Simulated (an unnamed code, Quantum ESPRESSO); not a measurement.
# Ta(110), 5 layers: vacuum level and surface dipole, part 2 of 5

Wanted: work functions and the surface dipole of Ta(110), 5 layers at several levels, with their cost.

Quantum ESPRESSO 7.5; plane-wave DFT, PBE, GBRV ultrasoft pseudopotentials; geometry and cross-check by the unnamed code with PAW datasets.

So far. Step 2 (Geometry from the unnamed code): The relaxation lowers the energy by 8 meV an atom. Held were the atoms numbered 3; the forces quoted are those on the free ones.

### 3. SCF with pw.x

One self-consistent run gives the Fermi level and the density from which pp.x builds the potential.

Level of this step: plane-wave DFT, PBE, GBRV ultrasoft pseudopotentials (Quantum ESPRESSO 7.5).

scf.in

```
&control
  prefix = 'scf'
  outdir = './out'
  pseudo_dir = './pseudo'
  calculation = 'scf'
  tprnfor = .true.
/
&system
  ibrav = 0
  nat = 5
  ntyp = 1
  ecutwfc = 40
  ecutrho = 200
  occupations = 'smearing'
  smearing = 'mv'
  degauss = 0.02
/
&electrons
  conv_thr = 1e-07
  mixing_beta = 0.4
  electron_maxstep = 120
  mixing_mode = 'local-TF'
/
ATOMIC_SPECIES
  Ta  180.9479  ta_pbe_v1.uspp.F.UPF
CELL_PARAMETERS angstrom
  2.34052344570000 -1.65500000000000 0.00000000000000
  2.34052344570000 1.65500000000000 0.00000000000000
  0.00000000000000 0.00000000000000 25.36209378290000
ATOMIC_POSITIONS crystal
  Ta  -0.000000000000 -0.000000000000 0.318252509839
  Ta  0.500000000000 0.500000000000 0.406981886804
  Ta  0.000000000000 0.000000000000 0.500000000000
  Ta  0.500000000000 0.500000000000 0.593018104240
  Ta  0.000000000000 0.000000000000 0.681747536348
K_POINTS automatic
  10 10 1 0 0 0
```

Launch:

```
$ OMP_NUM_THREADS=1 mpirun -n 4 pw.x -nk 4 -in scf.in > scf.out
```

The program printed:

```text
Program PWSCF v.7.5 starts
[citation notice left out]

     Parallel version (MPI & OpenMP), running on       4 processor cores
     Number of MPI processes:                 4
     Threads/MPI process:                     1

     MPI processes distributed on     1 nodes
[...]
Current dimensions of program PWSCF are:
     Max number of different atomic species (ntypx) = 10
     Max number of k-points (npk) =  40000
     Max angular momentum in pseudopotentials (lmaxx) =  4
     Message from routine setup:
     using ibrav=0 with symmetry is DISCOURAGED, use correct ibrav instead

     K-points division:     npool     =       4
     Subspace diagonalization in iterative solution of the eigenvalue problem:
     a serial algorithm will be used

     G-vector sticks info
     --------------------
     sticks:   dense  smooth     PW     G-vecs:    dense   smooth      PW
     Sum         449     345    117                63339    45245    8479

     Using Slab Decomposition

     bravais-lattice index     =            0
     lattice parameter (alat)  =       5.4170  a.u.
     unit-cell volume          =    1325.9364 (a.u.)^3
     number of atoms/cell      =            5
     number of atomic types    =            1
     number of electrons       =        65.00
     number of Kohn-Sham states=           40
     kinetic-energy cutoff     =      40.0000  Ry
     charge density cutoff     =     200.0000  Ry
     scf convergence threshold =      1.0E-07
     mixing beta               =       0.4000
     number of iterations used =            8  local-TF  mixing
     Exchange-correlation= SLA  PW   PBE  PBE
                           (   1   4   3   4   0   0   0)

     celldm(1)=   5.416983  celldm(2)=   0.000000  celldm(3)=   0.000000
     celldm(4)=   0.000000  celldm(5)=   0.000000  celldm(6)=   0.000000

     crystal axes: (cart. coord. in units of alat)
               a(1) = (   0.816497  -0.577350   0.000000 )
               a(2) = (   0.816497   0.577350   0.000000 )
               a(3) = (   0.000000   0.000000   8.847620 )

     reciprocal axes: (cart. coord. in units 2 pi/alat)
               b(1) = (  0.612372 -0.866025  0.000000 )
               b(2) = (  0.612372  0.866025 -0.000000 )
               b(3) = ( -0.000000  0.000000  0.113025 )

     PseudoPot. # 1 for Ta read from file:
     ./pseudo/ta_pbe_v1.uspp.F.UPF
     Pseudo is Ultrasoft + core correction, Zval = 13.0
     Generated by new atomic code, or converted to UPF format
     Using radial grid of  921 points,  7 beta functions with:
                l(1) =   0
                l(2) =   0
                l(3) =   1
                l(4) =   1
                l(5) =   2
                l(6) =   2
                l(7) =   3
     Q(r) pseudized with  6 coefficients,  rinner =    1.300   1.300   1.300
                                                       1.300   1.300   1.300
                                                       1.300

     atomic species   valence    mass     pseudopotential
     Ta               13.00   180.94790     Ta( 1.00)

      8 Sym. Ops., with inversion, found

   Cartesian axes

     site n.     atom                  positions (alat units)
         1        Ta     tau(   1) = (   0.0000000   0.0000000   2.8157774  )
         2        Ta     tau(   2) = (   0.8164966   0.0000000   3.6008212  )
         3        Ta     tau(   3) = (   0.0000000   0.0000000   4.4238102  )
         4        Ta     tau(   4) = (   0.8164966   0.0000000   5.2467990  )
         5        Ta     tau(   5) = (   0.0000000   0.0000000   6.0318434  )

     number of k points=    31  Marzari-Vanderbilt smearing, width (Ry)=  0.0200
                       cart. coord. in units 2pi/alat
        k(    1) = (   0.0000000   0.0000000   0.0000000), wk =   0.0200000
        k(    2) = (   0.0612372   0.0866025   0.0000000), wk =   0.0800000
        k(    3) = (   0.1224745   0.1732051   0.0000000), wk =   0.0800000
        k(    4) = (   0.1837117   0.2598076   0.0000000), wk =   0.0800000
        k(    5) = (   0.2449490   0.3464102   0.0000000), wk =   0.0800000
        k(    6) = (  -0.3061862  -0.4330127   0.0000000), wk =   0.0400000
        k(    7) = (   0.1224745   0.0000000   0.0000000), wk =   0.0400000
        k(    8) = (   0.1837117   0.0866025   0.0000000), wk =   0.0800000
        k(    9) = (   0.2449490   0.1732051   0.0000000), wk =   0.0800000
        k(   10) = (   0.3061862   0.2598076   0.0000000), wk =   0.0800000
[...]
k(   31) = (  -0.6123724   0.0000000   0.0000000), wk =   0.0200000

     Dense  grid:    63339 G-vectors     FFT dimensions: (  25,  25, 216)

     Smooth grid:    45245 G-vectors     FFT dimensions: (  24,  24, 200)

     Initial potential from superposition of free atoms

     starting charge      64.9944, renormalised to      65.0000

     negative rho (up, down):  4.673E-01 0.000E+00
     Starting wfcs are   65 randomized atomic wfcs

     Self-consistent Calculation

     iteration #  1     ecut=    40.00 Ry     beta= 0.40
     Davidson diagonalization with overlap
     ethr =  1.00E-02,  avg # of iterations =  2.0

     negative rho (up, down):  4.713E-01 0.000E+00

     total energy              =    -709.26536411 Ry
     estimated scf accuracy    <       4.96737522 Ry

     iteration #  2     ecut=    40.00 Ry     beta= 0.40
[...]
negative rho (up, down):  4.767E-01 0.000E+00

[...]
total energy              =    -709.19576965 Ry
     estimated scf accuracy    <       1.27849612 Ry

     iteration #  3     ecut=    40.00 Ry     beta= 0.40
[...]
negative rho (up, down):  4.806E-01 0.000E+00

[...]
total energy              =    -709.21907277 Ry
     estimated scf accuracy    <       0.12180716 Ry

     iteration #  4     ecut=    40.00 Ry     beta= 0.40
[...]
negative rho (up, down):  4.837E-01 0.000E+00

[...]
total energy              =    -709.22366182 Ry
     estimated scf accuracy    <       0.32985685 Ry

     iteration #  5     ecut=    40.00 Ry     beta= 0.40
[...]
negative rho (up, down):  4.839E-01 0.000E+00

[...]
total energy              =    -709.23052137 Ry
     estimated scf accuracy    <       0.03548108 Ry

     iteration #  6     ecut=    40.00 Ry     beta= 0.40
[...]
negative rho (up, down):  4.866E-01 0.000E+00

[...]
total energy              =    -709.22896269 Ry
     estimated scf accuracy    <       0.08317854 Ry

     iteration #  7     ecut=    40.00 Ry     beta= 0.40
[...]
negative rho (up, down):  4.869E-01 0.000E+00

[...]
total energy              =    -709.22682470 Ry
     estimated scf accuracy    <       0.05254952 Ry

     iteration #  8     ecut=    40.00 Ry     beta= 0.40
[...]
negative rho (up, down):  4.853E-01 0.000E+00

[...]
total energy              =    -709.22559674 Ry
     estimated scf accuracy    <       0.02099280 Ry

     iteration #  9     ecut=    40.00 Ry     beta= 0.40
[...]
negative rho (up, down):  4.885E-01 0.000E+00

[...]
total energy              =    -709.22542309 Ry
     estimated scf accuracy    <       0.00242459 Ry

     iteration # 10     ecut=    40.00 Ry     beta= 0.40
[...]
negative rho (up, down):  4.896E-01 0.000E+00

[...]
total energy              =    -709.22569931 Ry
     estimated scf accuracy    <       0.00628185 Ry

     iteration # 11     ecut=    40.00 Ry     beta= 0.40
[...]
negative rho (up, down):  4.881E-01 0.000E+00

[...]
total energy              =    -709.22582371 Ry
     estimated scf accuracy    <       0.00036821 Ry

     iteration # 12     ecut=    40.00 Ry     beta= 0.40
[...]
negative rho (up, down):  4.876E-01 0.000E+00

[...]
total energy              =    -709.22586264 Ry
     estimated scf accuracy    <       0.00005975 Ry

     iteration # 13     ecut=    40.00 Ry     beta= 0.40
[...]
negative rho (up, down):  4.864E-01 0.000E+00

[...]
total energy              =    -709.22587766 Ry
     estimated scf accuracy    <       0.00001360 Ry

     iteration # 14     ecut=    40.00 Ry     beta= 0.40
[...]
negative rho (up, down):  4.865E-01 0.000E+00

[...]
total energy              =    -709.22587958 Ry
     estimated scf accuracy    <       0.00000695 Ry

     iteration # 15     ecut=    40.00 Ry     beta= 0.40
[...]
negative rho (up, down):  4.864E-01 0.000E+00

[...]
total energy              =    -709.22588005 Ry
     estimated scf accuracy    <       0.00000018 Ry

     iteration # 16     ecut=    40.00 Ry     beta= 0.40
[...]
negative rho (up, down):  4.864E-01 0.000E+00

[...]
End of self-consistent calculation

          k = 0.0000 0.0000 0.0000 (  5747 PWs)   bands (ev):

   -61.3929 -61.3929 -61.0709 -61.0271 -60.9962 -28.2562 -28.1909 -27.8051
   -27.5468 -27.5421 -27.4010 -27.3165 -27.3165 -27.2818 -27.1417 -27.1333
   -27.0453 -27.0423 -27.0420 -27.0003  -1.4950  -0.6992   0.5133   1.3846
     1.6999   4.6039   4.8276   5.4850   5.6795   5.7542   6.1641   6.4848
     6.5529   6.6482   6.9523   7.0437   7.4901   7.7803   9.3553   9.4178

          k = 0.0612 0.0866 0.0000 (  5713 PWs)   bands (ev):

   -61.3873 -61.3873 -61.0640 -61.0221 -60.9928 -28.2302 -28.1767 -27.8229
   -27.6155 -27.5733 -27.4205 -27.3580 -27.3572 -27.2872 -27.2093 -27.1125
   -27.1124 -27.0743 -27.0655 -27.0293  -1.1739  -0.3935   0.8110   1.7052
     2.0251   4.6582   4.8565   5.4878   5.5317   5.6446   6.1227   6.3204
     6.3425   6.5852   6.9430   7.0223   7.1851   8.0385   9.1225   9.1822

          k = 0.1225 0.1732 0.0000 (  5689 PWs)   bands (ev):

   -61.3725 -61.3725 -61.0454 -61.0090 -60.9845 -28.1646 -28.1459 -27.8978
   -27.8013 -27.6952 -27.5340 -27.4510 -27.4088 -27.3508 -27.3440 -27.2340
   -27.1625 -27.1194 -27.0759 -27.0427  -0.2984   0.4004   1.5178   2.4536
     2.8347   4.6966   4.7669   5.3358   5.3413   5.4649   5.7460   5.8909
     6.0812   6.0894   6.2172   7.6022   7.6357   8.6982   9.1474   9.2074

          k = 0.1837 0.2598 0.0000 (  5669 PWs)   bands (ev):

   -61.3541 -61.3541 -61.0207 -60.9929 -60.9758 -28.1418 -28.1218 -28.0575
   -28.0251 -27.8185 -27.7448 -27.6058 -27.4704 -27.4364 -27.4255 -27.2777
   -27.2229 -27.1312 -27.0700 -27.0496   0.8709   1.3000   2.0631   2.8389
     3.4274   4.7439   4.7772   5.0366   5.2894   5.4496   5.5878   5.6563
     5.6566   5.8559   5.8616   8.4754   8.4934   9.1573   9.4412   9.6854

          k = 0.2449 0.3464 0.0000 (  5661 PWs)   bands (ev):

   -61.3392 -61.3392 -60.9973 -60.9798 -60.9722 -28.2550 -28.2411 -28.1672
   -28.1319 -27.9414 -27.8072 -27.6938 -27.5304 -27.4872 -27.4342 -27.2957
   -27.2826 -27.1240 -27.0650 -27.0570   1.8130   1.8536   2.1873   2.6721
     3.2646   4.6550   4.7649   4.8646   4.9061   4.9459   5.5126   5.9844
     6.1866   6.6767   6.9482   9.1368   9.1409   9.4630   9.6451   9.8827

          k =-0.3062-0.4330 0.0000 (  5654 PWs)   bands (ev):

   -61.3335 -61.3335 -60.9844 -60.9748 -60.9747 -28.3220 -28.3076 -28.2155
   -28.1625 -28.0204 -27.7718 -27.7068 -27.5459 -27.5075 -27.4402 -27.3110
   -27.3015 -27.1182 -27.0629 -27.0616   1.9190   1.9955   2.4480   2.5697
     3.0770   4.5938   4.6579   4.7528   4.7542   4.7919   5.7477   6.1048
     6.6191   7.1879   7.7333   9.2192   9.3710   9.6334   9.6765   9.8862

[...]
the Fermi energy is     6.1234 ev

!    total energy              =    -709.22588015 Ry
     estimated scf accuracy    <          9.7E-09 Ry
     smearing contrib. (-TS)   =       0.00254476 Ry
     internal energy E=F+TS    =    -709.22842491 Ry

     The total energy is F=E-TS. E is the sum of the following terms:
     one-electron contribution =   -4696.33758472 Ry
     hartree contribution      =    2350.56047487 Ry
     xc contribution           =    -211.07624226 Ry
     ewald contribution        =    1847.62492719 Ry

     convergence has been achieved in  16 iterations

     negative rho (up, down):  4.864E-01 0.000E+00

     Forces acting on atoms (cartesian axes, Ry/au):

     atom    1 type  1   force =     0.00000000    0.00000000    0.00197102
     atom    2 type  1   force =     0.00000000    0.00000000   -0.00112224
     atom    3 type  1   force =     0.00000000    0.00000000    0.00000000
     atom    4 type  1   force =     0.00000000    0.00000000    0.00112224
     atom    5 type  1   force =     0.00000000    0.00000000   -0.00197102

     Total force =     0.003208     Total SCF correction =     0.000352
     SCF correction compared to forces is large: reduce conv_thr to get better values

[...]
=------------------------------------------------------------------------------=
   JOB DONE.
=------------------------------------------------------------------------------=
```

Read from the output:

| Quantity | Value |
| --- | --- |
| free energy | -9649.5097 eV |
| Fermi energy | 6.123 eV |

The run needed 16 iterations to bring the estimated error under 1e-07 Ry; the largest force on any atom, held or free, is 0.05 eV/Å.

### 4. Potential by pp.x

The vacuum level is read from the electrostatic potential (plot_num = 11), averaged over planes.

pot.in

```
&inputpp
  prefix = 'scf'
  outdir = './out'
  filplot = 'pot.dat'
  plot_num = 11
/
```

Launch:

```
$ OMP_NUM_THREADS=1 mpirun -n 4 pp.x -in pot.in > pot.out
```

The program printed:

```text
[banner, memory and clock lines left out]
Program POST-PROC v.7.5 starts

          URL

     ./out/scf.save/

     IMPORTANT: XC functional enforced from input :
     Exchange-correlation= PBE
                           (   1   4   3   4   0   0   0)
     Any further DFT definition will be discarded
     Please, verify this is what you really want

     negative rho (up, down):  4.864E-01 0.000E+00

     Calling punch_plot, plot_num =  11
     Writing data to file  pot.dat
     Message from routine chdens:
     namelist plot not found or invalid, exiting
```

This step gave:

* work function of the upper face: 4.775 eV
* slope of the potential above: 9.02e-4 eV/Å
* upper vacuum line continued to the top atoms, over the Fermi level: 4.770 eV
* work function of the lower face: 4.775 eV
* slope of the potential below: -6.47e-4 eV/Å
* lower vacuum line continued to the bottom atoms, over the Fermi level: 4.771 eV

The potential energy, planar mean oscillates, so the rows of the table below give means over windows of 2.35 Å about each position, cut where the curve ends. Its maxima inside the range that stand out by 2 % of the span (Å: eV): 9.2: -2.10, 11.5: -1.14, 13.9: -1.14, 16.2: -2.10. Its minima: 7.9: -7.93, 10.3: -7.72, 12.7: -7.59, 15.0: -7.72, 17.5: -7.93.

Electrostatic potential energy of an electron; zero at the Fermi level. Potential energy, planar mean against z; means over each step:

```csv
z (Å),"potential energy, planar mean (eV)"
1.18,4.78
3.53,4.77
5.88,3.59
8.23,-5.65
10.58,-5.34
12.93,-5.26
15.28,-5.54
17.63,-4.90
19.98,4.38
22.33,4.77
24.68,4.78
```

Electrostatic potential energy in the ca plane at fractional y = 0.000, with atoms of Ta within 0.2 Å of it. With pseudopotentials it is smooth inside the atoms' cores, unlike the true potential.

Ten even steps from '0' (-17 eV) to '9' (5 eV), each cell a mean:
```
97401530378888730352047888862044005899999999
98620001577778751000268777874000036899999999
98753225787667875223688766787422368999999999
99876567887667887666888766788766678999999999
99865446887667886445788766787644578999999999
98731002677777863001378777775200147899999999
97500310478788740131057878873022015899999999
87403740278888720473047888861167104899999999
```
Columns run along c (16.0 Å, from fractional 0.25 to 0.88 of the cell; values clipped at the 3rd and 97th percentile), rows up along a (2.9 Å). Atoms in or near the plane, at fractional coordinates: Ta at (0.32, 0.00), Ta at (0.50, 0.00), Ta at (0.68, 0.00).

The vacuum is flat to 0.9 meV/Å, so its level is well defined. Inside the slab the curve depends on the local part of the pseudopotentials; only the vacuum level has a meaning of its own.

### 5. Planar and running averages

A running mean over one period damps the atomic wiggles and leaves the mean of this pseudopotential's potential.

avg.in

```
1
pot.dat
1.0
433
3
4.4229483007
```

Launch:

```
$ OMP_NUM_THREADS=1 average.x < avg.in > avg.out
```

The program printed:

```text
[banner, memory and clock lines left out]
Program AVERAGE v.7.5 starts

          URL

     Reading header from file  pot.dat
     Reading data from file  pot.dat
     Output written to file avg.dat

[...]
```

This step gave:

```
average.x's running mean inside the slab, on the run's own zero                  : 0.8465 eV
mean potential by an exact Fourier window inside the slab, on the run's own zero : 0.8479 eV
```

Electrostatic potential energy of an electron; zero at the Fermi level; window 2.3405 Å. The potential energy by z:

```csv
z (Å),planar mean (eV),running mean (eV)
0.0,4.78,4.78
0.5,4.78,4.78
1.0,4.78,4.78
1.5,4.78,4.78
2.0,4.78,4.78
2.5,4.78,4.78
3.0,4.77,4.77
3.5,4.77,4.77
4.0,4.77,4.76
4.5,4.76,4.73
5.0,4.72,4.62
5.5,4.59,4.29
6.0,4.18,3.29
6.5,2.91,1.04
7.0,-0.758,-1.67
7.5,-6.80,-4.16
8.0,-7.87,-5.57
8.5,-7.24,-5.80
9.0,-3.05,-5.74
9.5,-4.03,-5.72
10.0,-7.49,-5.63
10.5,-7.69,-5.44
11.0,-5.32,-5.24
11.5,-1.16,-5.19
12.0,-5.28,-5.20
12.5,-7.57,-5.36
13.0,-7.42,-5.31
13.5,-3.79,-5.19
14.0,-1.62,-5.20
14.5,-6.51,-5.28
15.0,-7.72,-5.51
15.5,-7.01,-5.67
16.0,-2.76,-5.72
16.5,-4.40,-5.76
17.0,-7.62,-5.79
17.5,-7.93,-5.34
18.0,-5.48,-3.52
18.5,0.677,-0.928
19.0,3.42,1.76
19.5,4.34,3.68
20.0,4.64,4.42
20.5,4.73,4.66
21.0,4.76,4.74
21.5,4.77,4.76
22.0,4.77,4.77
22.5,4.78,4.77
23.0,4.78,4.78
23.5,4.78,4.78
24.0,4.78,4.78
24.5,4.78,4.78
25.0,4.78,4.78
```

Where the running mean is not flat inside, average.x's window, rounded to the grid, doesn't match the spacings there.

### 6. Valence density

plot_num = 0 writes the valence density.

rho.in

```
&inputpp
  prefix = 'scf'
  outdir = './out'
  filplot = 'rho.dat'
  plot_num = 0
/
```

Launch:

```
$ OMP_NUM_THREADS=1 mpirun -n 4 pp.x -in rho.in > rho.out
```

The program printed:

```text
[banner, memory and clock lines left out]
Program POST-PROC v.7.5 starts

          URL

     ./out/scf.save/

     IMPORTANT: XC functional enforced from input :
     Exchange-correlation= PBE
                           (   1   4   3   4   0   0   0)
     Any further DFT definition will be discarded
     Please, verify this is what you really want

     negative rho (up, down):  4.864E-01 0.000E+00

     Calling punch_plot, plot_num =   0
     Writing data to file  rho.dat
     Message from routine chdens:
     namelist plot not found or invalid, exiting
```

Numbers from this step:

* electrons by integration: 65.00 e

The valence density, planar mean oscillates, so the rows of the table below give means over windows of 1 Å about each position, cut where the curve ends. Its maxima inside the range that stand out by 2 % of the span (Å: e/Å³): 7.9: 1.18, 8.3: 1.18, 10.1: 1.18, 10.6: 1.17, 12.4: 1.18, 12.9: 1.18, 14.8: 1.17, 15.3: 1.18, 17.0: 1.18, 17.5: 1.18. Its minima: 8.1: 1.13, 9.2: 0.303, 10.3: 1.12, 11.5: 0.266, 12.7: 1.12, 13.9: 0.266, 15.0: 1.12, 16.2: 0.303, 17.3: 1.13.

Mean over planes. The valence density, planar mean by z; means over each step:

```csv
z (Å),"valence density, planar mean (e/Å³)"
3,2.0e-5
4,2.1e-4
5,0.00219
6,0.0206
7,0.213
8,1.08
9,0.459
10,0.942
11,0.636
12,0.632
13,0.939
14,0.370
15,1.09
16,0.441
17,0.968
18,0.546
19,0.0440
20,0.00501
21,5.0e-4
22,4.7e-5
```

Valence density in the ca plane at fractional y = 0.000, with atoms of Ta within 0.2 Å of it. It is the smooth field of the valence electrons, not physical close to the nuclei.

Ten even steps from '0' (-1.9 e/Å³) to '9' (4.5 e/Å³), each cell a mean:
```
33359796333333336979533333334887943333222222
33336864333333334686433333333577533333222222
33333433333333333343333333333344333333222222
33333333333333333333333333333333333333222222
33333333333333333333333333333333333333222222
33334553333333333554333333333455433333222222
33348995333333335998433333333699743333222222
33369077433333337709633333334941943333222222
```
Columns run along c (16.0 Å, from fractional 0.25 to 0.88 of the cell), rows up along a (2.9 Å). Atoms in or near the plane, at fractional coordinates: Ta at (0.32, 0.00), Ta at (0.50, 0.00), Ta at (0.68, 0.00).

The density integrates to 65.000 electrons, as the 65 of the input ask.

(Part 2 of 5 ends here.)

[Logs are printed without paths, hosts, clocks, repeated set-up lines and the standing remarks that a program may print on its own settings, such as how far it seeks lower states.]

[Hosts, paths, dates, database ids (printed as entryN), source tags and the programs' standing remarks are cut or masked in the printed files.]

[Maps of the electrostatic potential energy from the unnamed code leave out the sawtooth potential of an applied field or a dipole correction, so their vacuum need not be flat; planar profiles and work functions include it.]
